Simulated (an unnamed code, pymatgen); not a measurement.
# K2HN: calculated diffraction lines

```cif
data_sample
_cell_length_a 4.84398
_cell_length_b 4.84398
_cell_length_c 11.95284
_cell_angle_alpha 90.0000
_cell_angle_beta 90.0000
_cell_angle_gamma 120.0000
_space_group_name_H-M_alt 'R3m'
_space_group_IT_number 160
loop_
_space_group_symop_operation_xyz
  'x,y,z'
  '-y,x-y,z'
  '-x+y,-x,z'
  '-y,-x,z'
  '-x+y,y,z'
  'x,x-y,z'
  'x+666667/1000000,y+333333/1000000,z+333333/1000000'
  '-y+666667/1000000,x-y+333333/1000000,z+333333/1000000'
  '-x+y+666667/1000000,-x+333333/1000000,z+333333/1000000'
  '-y+666667/1000000,-x+333333/1000000,z+333333/1000000'
  '-x+y+666667/1000000,y+333333/1000000,z+333333/1000000'
  'x+666667/1000000,x-y+333333/1000000,z+333333/1000000'
  'x+333333/1000000,y+666667/1000000,z+666667/1000000'
  '-y+333333/1000000,x-y+666667/1000000,z+666667/1000000'
  '-x+y+333333/1000000,-x+666667/1000000,z+666667/1000000'
  '-y+333333/1000000,-x+666667/1000000,z+666667/1000000'
  '-x+y+333333/1000000,y+666667/1000000,z+666667/1000000'
  'x+333333/1000000,x-y+666667/1000000,z+666667/1000000'
loop_
_atom_site_label
_atom_site_type_symbol
_atom_site_fract_x
_atom_site_fract_y
_atom_site_fract_z
_atom_site_occupancy
  K1 K 0.000000 0.000000 0.23625 1
  K2 K 0.666667 0.333333 0.05829 1
  N1 N 0.000000 0.000000 0.01405 1
  H1 H 0.666667 0.333333 0.26003 1
```

A made-up structure: cell and coordinates come from a PBEsol relaxation of a made-up starting structure.

Q: Which lines appear with Cu Kα1 X-rays, λ = 1.54056 Å between 0° and 60°, and how strong are they (lines of intensity 1 or more; no thermal factor)?

| 2θ (°) | d (Å) | I | hkl |
| --- | --- | --- | --- |
| 22.294 | 3.9843 | 5.7 | 003 |
| 22.443 | 3.9583 | 5.9 | 101 |
| 25.928 | 3.4336 | 100.0 | 012 |
| 36.901 | 2.4339 | 65.9 | 104 |
| 37.088 | 2.4220 | 73.7 | 110 |
| 43.701 | 2.0696 | 4.1 | 113 |
| 45.494 | 1.9921 | 8.2 | 006 |
| 45.809 | 1.9792 | 19.2 | 202 |
| 53.317 | 1.7168 | 19.4 | 024 |

The strongest lines are 012 at 25.93°, 110 at 37.09° and 104 at 36.90°. These are simulated lines (pymatgen; kinematic powder X-ray diffraction, neutral independent atoms without anomalous dispersion, Lorentz-polarisation factor of an unpolarised beam without monochromator). In this Laue class inequivalent planes fall at the same angle; a line is named by one strong member, which may differ between radiations.

Intensity goes as |F|² × multiplicity × Lorentz-polarisation factor, with F = Σ f exp(−B s²) × Σ exp 2πi(hx + ky + lz) over the elements, s = sin θ/λ (f in electrons):

| hkl | s (Å⁻¹) | K: f·T × phase sum | N: f·T × phase sum | H: f·T × phase sum | abs F | m | LP | I |
| --- | --- | --- | --- | --- | --- | --- | --- | --- |
| 012 | 0.146 | 15.39 × (-5.81+1.44i) | 5.46 × (2.95+0.53i) | 0.66 × (1.81-2.39i) | 75.8 | 6 | 36.9 | 100.0 |
| 104 | 0.205 | 13.52 × (5.25-2.78i) | 4.48 × (2.81+1.04i) | 0.47 × (-0.80-2.89i) | 90.0 | 6 | 17.3 | 65.9 |
| 101 | 0.126 | 15.97 × (-0.21+0.03i) | 5.77 × (2.99+0.26i) | 0.72 × (2.69-1.33i) | 15.8 | 6 | 49.9 | 5.9 |

For 012, |F| is 69 % of what all atoms in phase would give; for 101 it is 14 %.

Predict the lines for neutrons of λ = 2.0775 Å, 5° to 75° (lines of intensity 1 or more), with isotropic B of 0.88 Å² (K), 1.52 Å² (N) and 1.32 Å² (H).

```
2θ (°)   d (Å)      I  hkl
30.225  3.9843   37.7  003
30.428  3.9583   37.3  101
35.219  3.4336   29.7  012
50.528  2.4339  100.0  104
50.793  2.4220   61.0  110
60.016  2.0770   40.2  015
60.253  2.0696   60.1  113
60.371  2.0659    9.9  021
62.856  1.9921   12.7  006
63.316  1.9792   10.0  202
74.466  1.7168   50.7  024
```

The strongest lines are 104 at 50.53°, 110 at 50.79° and 113 at 60.25°. Calculated with pymatgen: kinematic powder neutron diffraction, constant wavelength, bound coherent scattering lengths of natural elements, Lorentz factor 1/(sin² θ cos θ), nuclear scattering alone. In this Laue class inequivalent planes fall at the same angle; a line is named by one strong member, which may differ between radiations.

Scattering powers: K Z = 19, b = 3.67 fm, N Z = 7, b = 9.36 fm and H Z = 1, b = -3.739 fm. H scatters neutrons with a negative length.

Natural hydrogen adds a large incoherent background, which is why such samples are usually deuterated.

Wall times of the underlying runs (K2HN), all on 4 threads of Arm Neoverse V2, shared host:

| program | run | level | atoms | k-mesh | cutoff | wall time |
| --- | --- | --- | --- | --- | --- | --- |
| pymatgen | X-ray powder pattern | – | – | – | – | 1.1 s |
| pymatgen | neutron powder pattern | – | – | – | – | 1.1 s |
| unnamed code | cell relaxation | PBEsol | 4 | 7×7×7 | 420 eV | 14 s |

[Logs are printed without paths, hosts, clocks, repeated set-up lines and the standing remarks that a program may print on its own settings, such as how far it seeks lower states.]

[A formula made up here can match a known compound.]
